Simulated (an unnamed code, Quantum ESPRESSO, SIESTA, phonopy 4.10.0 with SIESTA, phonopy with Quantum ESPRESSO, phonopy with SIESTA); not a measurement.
# Si3Sb (Pm-3m): what a setting does to phonons from forces, part 2 of 3

Aim: how the phonons of Si3Sb (Pm-3m) from displaced cells move with one setting.

Quantum ESPRESSO 7.5; DFT PBEsol, plane waves, GBRV ultrasoft pseudopotentials (first level; the others are named where they enter).

So far, highest optical zone-centre mode (no LO-TO term) (cm⁻¹): step 5 (force constants by phonopy, Quantum ESPRESSO PBEsol (own …) 166.

The structure was built from a prototype and need not be the compound's stable phase.

## Step 7: From forces to phonons, basis TZP

Level of this step: DFT PBEsol, numerical atomic orbitals (TZP), PseudoDojo norm-conserving pseudopotentials converted to PSML (phonopy 4.10.0 with SIESTA).

phonons.py

```python
import numpy as np
import phonopy

ph = phonopy.load('phonopy_disp.yaml', produce_fc=False, is_nac=False)
f = np.load('forces.npy')
ph.forces = f - f.mean(axis=1, keepdims=True)
ph.produce_force_constants()
ph.symmetrize_force_constants()
ph.run_qpoints([[0, 0, 0]])
print('THz', np.round(ph.qpoints.frequencies[0], 3))
ph.set_irreps([0, 0, 0], degeneracy_tolerance=0.05)
ph.show_irreps()
```

On the command line:

```console
$ python phonons.py
```

Log:

```text
THz [-4.217 -4.217 -4.217 -0.    -0.     0.     2.61   2.61   2.61   5.76
  5.76   5.76 ]

-------------------------------
  Irreducible representations
-------------------------------
q-point: [0. 0. 0.]
Point group: m-3m
Point group at q-point: m-3m

Original rotation matrices:

     1         2         3         4         5         6
 --------  --------  --------  --------  --------  --------
  1  0  0  -1  0  0   0 -1  0   0  1  0  -1  0  0   1  0  0
  0  1  0   0 -1  0   1  0  0  -1  0  0   0 -1  0   0  1  0
  0  0  1   0  0 -1   0  0  1   0  0 -1   0  0  1   0  0 -1

     7         8         9        10        11        12
 --------  --------  --------  --------  --------  --------
[...]
13        14        15        16        17        18
 --------  --------  --------  --------  --------  --------
[...]
37        38        39        40        41        42
[...]
43        44        45        46        47        48
[...]
Transformation matrix:

 1.000  0.000  0.000
 0.000  1.000  0.000
 0.000  0.000  1.000

[...]
C4^2       sgh       C2        sgd       C3        S6
[...]
C2        sgd       C3        S6        C4        S4
[...]
C3        S6        C2        sgd       C3        S6
[...]
C4        S4        C3        S6        C4        S4
[...]
C3        S6        C2        sgd       C3        S6
 --------  --------  --------  --------  --------  --------
[...]
C2        sgd       C3        S6        C4        S4
 --------  --------  --------  --------  --------  --------
[...]
0  0 -1   0  0  1   0  0 -1   0  0  1   0  0 -1   0  0  1
  0 -1  0   0  1  0  -1  0  0   1  0  0   0  1  0   0 -1  0

Character table:

  1 (  -4.217): T1u
    ( 3,   0.0) ( 3, 180.0) ( 1,   0.0) ( 1, 180.0) ( 1, 180.0) ( 1,   0.0)
    ( 1,   0.0) ( 1, 180.0) ( 1, 180.0) ( 1,   0.0) ( 1, 180.0) ( 1,   0.0)
    ( 1, 180.0) ( 1,   0.0) ( 1, 180.0) ( 1,   0.0) ( 0,   0.0) ( 0,   0.0)
[...]
4 (  -0.000): T1u
[...]
7 (   2.610): T2u
[...]
10 (   5.760): T1u
[...]
( 0,   0.0) ( 0,   0.0) ( 1, 180.0) ( 1,   0.0) ( 0,   0.0) ( 0,   0.0)
    ( 1, 180.0) ( 1,   0.0) ( 0,   0.0) ( 0,   0.0) ( 1,   0.0) ( 1, 180.0)
```

The highest optical mode goes from 166 cm⁻¹ in the first run to 192 cm⁻¹ in the same cell.

## Step 8: The two compared: Quantum ESPRESSO PBEsol GBRV ultrasoft 40 (own cell) and SIESTA PBEsol TZP

Both runs label their modes, so like is set beside like.

Numbers from this step:

| Item | Value |
| --- | --- |
| root-mean-square difference | 32.86 cm⁻¹ |
| largest difference | 49.59 cm⁻¹ |

Optical modes, paired by symmetry label. Frequencies side by side, by row:

```
q (reciprocal lattice)  mode  Quantum ESPRESSO PBEsol GBRV ultrasoft 40 (own cell) (cm⁻¹)  SIESTA PBEsol TZP (cm⁻¹)
                 0 0 0     1                                                       -149.2                    -140.7
                 0 0 0     2                                                       -149.2                    -140.7
                 0 0 0     3                                                       -149.2                    -140.7
                 0 0 0     7                                                        37.48                     87.07
                 0 0 0     8                                                        37.48                     87.07
                 0 0 0     9                                                        37.48                     87.07
                 0 0 0    10                                                        165.5                     192.1
                 0 0 0    11                                                        165.5                     192.1
                 0 0 0    12                                                        165.5                     192.1
```

The largest difference on the solved modes is 49.6 cm⁻¹, 30 % of the first level's highest frequency, on a mode that goes from 37 to 87 cm⁻¹.

## Step 9: Forces on displaced atoms, basis SZ

Strictly confined atomic orbitals (SZ) keep the basis small; forces then carry an error of the basis and a ripple from the real-space grid.

This step: DFT PBEsol, numerical atomic orbitals (SZ), PseudoDojo norm-conserving pseudopotentials converted to PSML (SIESTA 5.4.2).

forces.py

```python
import os
import numpy as np
from ase.io import read, write
from ase.units import Rydberg
from ase.calculators.siesta import Siesta
from ase.calculators.siesta.parameters import Species
from glob import glob

def calculator(label):
    return Siesta(label='siesta', directory=label, command='mpirun -n 4 siesta < PREFIX.fdf > PREFIX.out', xc='PBEsol', basis_set='SZ',
                  energy_shift=0.02 * Rydberg, mesh_cutoff=800 * Rydberg, spin='non-polarized', pseudo_path=os.path.abspath('pseudo'), symlink_pseudos=True,
                  species=[Species(symbol=e, basis_set='SZ', pseudopotential=e + '.psml') for e in ['Sb', 'Si']],
                  fdf_arguments={'kgrid.MonkhorstPack': ['10 0 0 0.0', '0 10 0 0.0', '0 0 10 0.0'], 'SCF.DM.Tolerance': 1e-6, 'MaxSCFIterations': 200, 'SCF.MustConverge': True,
                                 'ElectronicTemperature': '0.1 eV', 'SCF.Mixer.Weight': 0.2, 'SCF.Mixer.History': 8, 'Diag.ParallelOverK': True,
                                 'Grid.CellSampling': ['0.5 0.5 0.0', '0.5 0.0 0.5', '0.0 0.5 0.5']})

forces = []
for name in sorted(glob('POSCAR-*')):
    atoms = read(name, format='vasp')
    atoms.calc = calculator(name.replace('POSCAR', 'disp'))
    forces.append(atoms.get_forces())
    print(name, 'energy', round(atoms.get_potential_energy(), 6), 'eV  largest force', round(float(abs(forces[-1]).max()), 5), 'eV/A', flush=True)
np.save('forces.npy', np.array(forces))
```

POSCAR

```
Sb Si
 1.0000000000000000
     4.1556879999999987    0.0000000000000000    0.0000000000000000
     0.0000000000000000    4.1556879999999987    0.0000000000000000
     0.0000000000000000    0.0000000000000000    4.1556879999999987
 Sb  Si 
   1   3
Direct
  0.0000000000000000  0.0000000000000000  0.0000000000000000
  0.0000000000000000  0.5000000000000000  0.5000000000000000
  0.5000000000000000  0.0000000000000000  0.5000000000000000
  0.5000000000000000  0.5000000000000000  0.0000000000000000
```

displace.py

```python
import phonopy
from phonopy.interface.calculator import read_crystal_structure, write_supercells_with_displacements

cell, info = read_crystal_structure('POSCAR', interface_mode='vasp')
ph = phonopy.Phonopy(cell, supercell_matrix=[1, 1, 1], primitive_matrix='P')
ph.generate_displacements(distance=0.02)
write_supercells_with_displacements('vasp', ph.supercell, ph.supercells_with_displacements)
ph.save('phonopy_disp.yaml')
print(len(ph.supercells_with_displacements), 'displaced supercells of', len(ph.supercell), 'atoms')
```

On the command line:

```console
$ python displace.py
$ python forces.py
```

Log:

```text
POSCAR-001 energy -2806.614829 eV  largest force 0.13543 eV/A
POSCAR-002 energy -2806.615708 eV  largest force 0.07155 eV/A
```

The largest force components lie between 0.072 and 0.14 eV/Å.

## Step 10: Force constants by phonopy, basis SZ

phonons.py is that of step 7.

On the command line:

```console
$ python phonons.py
```

Log:

```text
THz [-2.665 -2.665 -2.665 -0.    -0.     0.     4.251  4.251  4.251  9.151
  9.151  9.151]

-------------------------------
  Irreducible representations
-------------------------------
q-point: [0. 0. 0.]
Point group: m-3m
Point group at q-point: m-3m

Original rotation matrices:

     1         2         3         4         5         6
 --------  --------  --------  --------  --------  --------
  1  0  0  -1  0  0   0 -1  0   0  1  0  -1  0  0   1  0  0
  0  1  0   0 -1  0   1  0  0  -1  0  0   0 -1  0   0  1  0
  0  0  1   0  0 -1   0  0  1   0  0 -1   0  0  1   0  0 -1

     7         8         9        10        11        12
 --------  --------  --------  --------  --------  --------
[...]
13        14        15        16        17        18
 --------  --------  --------  --------  --------  --------
[...]
37        38        39        40        41        42
[...]
43        44        45        46        47        48
[...]
Transformation matrix:

 1.000  0.000  0.000
 0.000  1.000  0.000
 0.000  0.000  1.000
[...]
C4^2       sgh       C2        sgd       C3        S6
[...]
C2        sgd       C3        S6        C4        S4
[...]
C3        S6        C2        sgd       C3        S6
[...]
C4        S4        C3        S6        C4        S4
[...]
C3        S6        C2        sgd       C3        S6
 --------  --------  --------  --------  --------  --------
[...]
C2        sgd       C3        S6        C4        S4
 --------  --------  --------  --------  --------  --------
[...]
0  0 -1   0  0  1   0  0 -1   0  0  1   0  0 -1   0  0  1
  0 -1  0   0  1  0  -1  0  0   1  0  0   0  1  0   0 -1  0

Character table:

  1 (  -2.665): T1u
    ( 3,   0.0) ( 3, 180.0) ( 1,   0.0) ( 1, 180.0) ( 1, 180.0) ( 1,   0.0)
    ( 1,   0.0) ( 1, 180.0) ( 1, 180.0) ( 1,   0.0) ( 1, 180.0) ( 1,   0.0)
    ( 1, 180.0) ( 1,   0.0) ( 1, 180.0) ( 1,   0.0) ( 0,   0.0) ( 0,   0.0)
[...]
4 (  -0.000): T1u
[...]
7 (   4.251): T2u
[...]
10 (   9.151): T1u
[...]
( 0,   0.0) ( 0,   0.0) ( 1, 180.0) ( 1,   0.0) ( 0,   0.0) ( 0,   0.0)
    ( 1, 180.0) ( 1,   0.0) ( 0,   0.0) ( 0,   0.0) ( 1,   0.0) ( 1, 180.0)
```

The highest optical mode goes from 166 cm⁻¹ in the first run to 305 cm⁻¹ in the same cell.

## Step 11: Side by side: Quantum ESPRESSO PBEsol GBRV ultrasoft 40 (own cell) and SIESTA PBEsol SZ

Worked out from the results:

| Property | Result |
| --- | --- |
| root-mean-square difference | 106.5 cm⁻¹ |
| largest difference | 139.7 cm⁻¹ |

Optical modes, paired by symmetry label. Frequencies side by side, by row:

```
q (reciprocal lattice)  mode  Quantum ESPRESSO PBEsol GBRV ultrasoft 40 (own cell) (cm⁻¹)  SIESTA PBEsol SZ (cm⁻¹)
                 0 0 0     1                                                       -149.2                    -88.9
                 0 0 0     2                                                       -149.2                    -88.9
                 0 0 0     3                                                       -149.2                    -88.9
                 0 0 0     7                                                        37.48                    141.8
                 0 0 0     8                                                        37.48                    141.8
                 0 0 0     9                                                        37.48                    141.8
                 0 0 0    10                                                        165.5                    305.3
                 0 0 0    11                                                        165.5                    305.3
                 0 0 0    12                                                        165.5                    305.3
```

The largest difference on the solved modes is 139.7 cm⁻¹, 84 % of the first level's highest frequency, on a mode that goes from 166 to 305 cm⁻¹.

## Step 12: Forces on displaced atoms, basis SZP

Strictly confined atomic orbitals (SZP) keep the basis small; forces then carry an error of the basis and a ripple from the real-space grid.

This step: DFT PBEsol, numerical atomic orbitals (SZP), PseudoDojo norm-conserving pseudopotentials converted to PSML (SIESTA 5.4.2).

forces.py: that of step 9 with these lines changed.

```diff
@@ -9,5 +9,5 @@
 def calculator(label):
-    return Siesta(label='siesta', directory=label, command='mpirun -n 4 siesta < PREFIX.fdf > PREFIX.out', xc='PBEsol', basis_set='SZ',
+    return Siesta(label='siesta', directory=label, command='mpirun -n 4 siesta < PREFIX.fdf > PREFIX.out', xc='PBEsol', basis_set='SZP',
                   energy_shift=0.02 * Rydberg, mesh_cutoff=800 * Rydberg, spin='non-polarized', pseudo_path=os.path.abspath('pseudo'), symlink_pseudos=True,
-                  species=[Species(symbol=e, basis_set='SZ', pseudopotential=e + '.psml') for e in ['Sb', 'Si']],
+                  species=[Species(symbol=e, basis_set='SZP', pseudopotential=e + '.psml') for e in ['Sb', 'Si']],
                   fdf_arguments={'kgrid.MonkhorstPack': ['10 0 0 0.0', '0 10 0 0.0', '0 0 10 0.0'], 'SCF.DM.Tolerance': 1e-6, 'MaxSCFIterations': 200, 'SCF.MustConverge': True,
```

POSCAR is that of step 9.

displace.py is that of step 9.

On the command line:

```console
$ python displace.py
$ python forces.py
```

Log:

```text
POSCAR-001 energy -2811.154394 eV  largest force 0.14242 eV/A
POSCAR-002 energy -2811.155436 eV  largest force 0.06196 eV/A
```

The largest force components lie between 0.062 and 0.14 eV/Å.

## Step 13: From forces to phonons, basis SZP

phonons.py is that of step 10.

On the command line:

```console
$ python phonons.py
```

Log:

```text
THz [-2.347 -2.347 -2.347 -0.    -0.     0.     4.935  4.935  4.935  7.802
  7.802  7.802]

-------------------------------
  Irreducible representations
-------------------------------
q-point: [0. 0. 0.]
Point group: m-3m
Point group at q-point: m-3m

Original rotation matrices:

     1         2         3         4         5         6
 --------  --------  --------  --------  --------  --------
  1  0  0  -1  0  0   0 -1  0   0  1  0  -1  0  0   1  0  0
  0  1  0   0 -1  0   1  0  0  -1  0  0   0 -1  0   0  1  0
  0  0  1   0  0 -1   0  0  1   0  0 -1   0  0  1   0  0 -1

     7         8         9        10        11        12
 --------  --------  --------  --------  --------  --------
[...]
13        14        15        16        17        18
 --------  --------  --------  --------  --------  --------
[...]
37        38        39        40        41        42
[...]
43        44        45        46        47        48
[...]
Transformation matrix:

 1.000  0.000  0.000
 0.000  1.000  0.000
 0.000  0.000  1.000
[...]
C4^2       sgh       C2        sgd       C3        S6
[...]
C2        sgd       C3        S6        C4        S4
[...]
C3        S6        C2        sgd       C3        S6
[...]
C4        S4        C3        S6        C4        S4
[...]
C3        S6        C2        sgd       C3        S6
 --------  --------  --------  --------  --------  --------
[...]
C2        sgd       C3        S6        C4        S4
 --------  --------  --------  --------  --------  --------
[...]
0  0 -1   0  0  1   0  0 -1   0  0  1   0  0 -1   0  0  1
  0 -1  0   0  1  0  -1  0  0   1  0  0   0  1  0   0 -1  0

Character table:

  1 (  -2.347): T1u
    ( 3,   0.0) ( 3, 180.0) ( 1,   0.0) ( 1, 180.0) ( 1, 180.0) ( 1,   0.0)
    ( 1,   0.0) ( 1, 180.0) ( 1, 180.0) ( 1,   0.0) ( 1, 180.0) ( 1,   0.0)
    ( 1, 180.0) ( 1,   0.0) ( 1, 180.0) ( 1,   0.0) ( 0,   0.0) ( 0,   0.0)
[...]
4 (  -0.000): T1u
[...]
7 (   4.935): T2u
[...]
10 (   7.802): T1u
[...]
( 0,   0.0) ( 0,   0.0) ( 1, 180.0) ( 1,   0.0) ( 0,   0.0) ( 0,   0.0)
    ( 1, 180.0) ( 1,   0.0) ( 0,   0.0) ( 0,   0.0) ( 1,   0.0) ( 1, 180.0)
```

The highest optical mode goes from 166 cm⁻¹ in the first run to 260 cm⁻¹ in the same cell.

## Step 14: Side by side: Quantum ESPRESSO PBEsol GBRV ultrasoft 40 (own cell) and SIESTA PBEsol SZP

Worked out from the results:

```yaml
root_mean_square_difference: 100.3 cm⁻¹
largest_difference: 127.1 cm⁻¹
```

Optical modes, paired by symmetry label. Frequencies side by side, by row:

```
q (reciprocal lattice)  mode  Quantum ESPRESSO PBEsol GBRV ultrasoft 40 (own cell) (cm⁻¹)  SIESTA PBEsol SZP (cm⁻¹)
                 0 0 0     1                                                       -149.2                     -78.3
                 0 0 0     2                                                       -149.2                     -78.3
                 0 0 0     3                                                       -149.2                     -78.3
                 0 0 0     7                                                        37.48                     164.6
                 0 0 0     8                                                        37.48                     164.6
                 0 0 0     9                                                        37.48                     164.6
                 0 0 0    10                                                        165.5                     260.3
                 0 0 0    11                                                        165.5                     260.3
                 0 0 0    12                                                        165.5                     260.3
```

The largest difference on the solved modes is 127.1 cm⁻¹, 77 % of the first level's highest frequency, on a mode that goes from 37 to 165 cm⁻¹.

## Step 15: Displaced cells, basis DZ

Strictly confined atomic orbitals (DZ) keep the basis small; forces then carry an error of the basis and a ripple from the real-space grid.

This step: DFT PBEsol, numerical atomic orbitals (DZ), PseudoDojo norm-conserving pseudopotentials converted to PSML (SIESTA 5.4.2).

forces.py: that of step 12 with these lines changed.

```diff
@@ -9,5 +9,5 @@
 def calculator(label):
-    return Siesta(label='siesta', directory=label, command='mpirun -n 4 siesta < PREFIX.fdf > PREFIX.out', xc='PBEsol', basis_set='SZP',
+    return Siesta(label='siesta', directory=label, command='mpirun -n 4 siesta < PREFIX.fdf > PREFIX.out', xc='PBEsol', basis_set='DZ',
                   energy_shift=0.02 * Rydberg, mesh_cutoff=800 * Rydberg, spin='non-polarized', pseudo_path=os.path.abspath('pseudo'), symlink_pseudos=True,
-                  species=[Species(symbol=e, basis_set='SZP', pseudopotential=e + '.psml') for e in ['Sb', 'Si']],
+                  species=[Species(symbol=e, basis_set='DZ', pseudopotential=e + '.psml') for e in ['Sb', 'Si']],
                   fdf_arguments={'kgrid.MonkhorstPack': ['10 0 0 0.0', '0 10 0 0.0', '0 0 10 0.0'], 'SCF.DM.Tolerance': 1e-6, 'MaxSCFIterations': 200, 'SCF.MustConverge': True,
```

POSCAR is that of step 12.

displace.py is that of step 12.

On the command line:

```console
$ python displace.py
$ python forces.py
```

Log:

```text
POSCAR-001 energy -2808.811243 eV  largest force 0.1695 eV/A
POSCAR-002 energy -2808.812224 eV  largest force 0.07964 eV/A
```

The largest force components lie between 0.080 and 0.17 eV/Å.

## Step 16: Force constants by phonopy, basis DZ

phonons.py is that of step 13.

On the command line:

```console
$ python phonons.py
```

Log:

```text
THz [-0.    -0.    -0.     1.557  1.557  1.557  5.68   5.68   5.68   9.548
  9.548  9.548]

-------------------------------
  Irreducible representations
-------------------------------
q-point: [0. 0. 0.]
Point group: m-3m
Point group at q-point: m-3m

Original rotation matrices:

     1         2         3         4         5         6
 --------  --------  --------  --------  --------  --------
  1  0  0  -1  0  0   0 -1  0   0  1  0  -1  0  0   1  0  0
  0  1  0   0 -1  0   1  0  0  -1  0  0   0 -1  0   0  1  0
  0  0  1   0  0 -1   0  0  1   0  0 -1   0  0  1   0  0 -1

     7         8         9        10        11        12
 --------  --------  --------  --------  --------  --------
[...]
13        14        15        16        17        18
 --------  --------  --------  --------  --------  --------
[...]
37        38        39        40        41        42
[...]
43        44        45        46        47        48
[...]
Transformation matrix:

 1.000  0.000  0.000
 0.000  1.000  0.000
 0.000  0.000  1.000
[...]
C4^2       sgh       C2        sgd       C3        S6
[...]
C2        sgd       C3        S6        C4        S4
[...]
C3        S6        C2        sgd       C3        S6
[...]
C4        S4        C3        S6        C4        S4
[...]
C3        S6        C2        sgd       C3        S6
 --------  --------  --------  --------  --------  --------
[...]
C2        sgd       C3        S6        C4        S4
 --------  --------  --------  --------  --------  --------
[...]
0  0 -1   0  0  1   0  0 -1   0  0  1   0  0 -1   0  0  1
  0 -1  0   0  1  0  -1  0  0   1  0  0   0  1  0   0 -1  0

Character table:

  1 (  -0.000): T1u
    ( 3,   0.0) ( 3, 180.0) ( 1,   0.0) ( 1, 180.0) ( 1, 180.0) ( 1,   0.0)
    ( 1,   0.0) ( 1, 180.0) ( 1, 180.0) ( 1,   0.0) ( 1, 180.0) ( 1,   0.0)
    ( 1, 180.0) ( 1,   0.0) ( 1, 180.0) ( 1,   0.0) ( 0,   0.0) ( 0,   0.0)
[...]
4 (   1.557): T1u
[...]
7 (   5.680): T2u
[...]
10 (   9.548): T1u
[...]
( 0,   0.0) ( 0,   0.0) ( 1, 180.0) ( 1,   0.0) ( 0,   0.0) ( 0,   0.0)
    ( 1, 180.0) ( 1,   0.0) ( 0,   0.0) ( 0,   0.0) ( 1,   0.0) ( 1, 180.0)
```

The highest optical mode goes from 166 cm⁻¹ in the first run to 318 cm⁻¹ in the same cell. The imaginary modes of the first level are gone.

[end of part 2 of 3]

[Host names and launcher messages were left out of these logs when they were recorded.]

[Logs are printed without paths, hosts, clocks, repeated set-up lines and the standing remarks that a program may print on its own settings, such as how far it seeks lower states.]

[Hosts, paths, dates, database ids (printed as entryN), source tags and the programs' standing remarks are cut or masked in the printed files.]
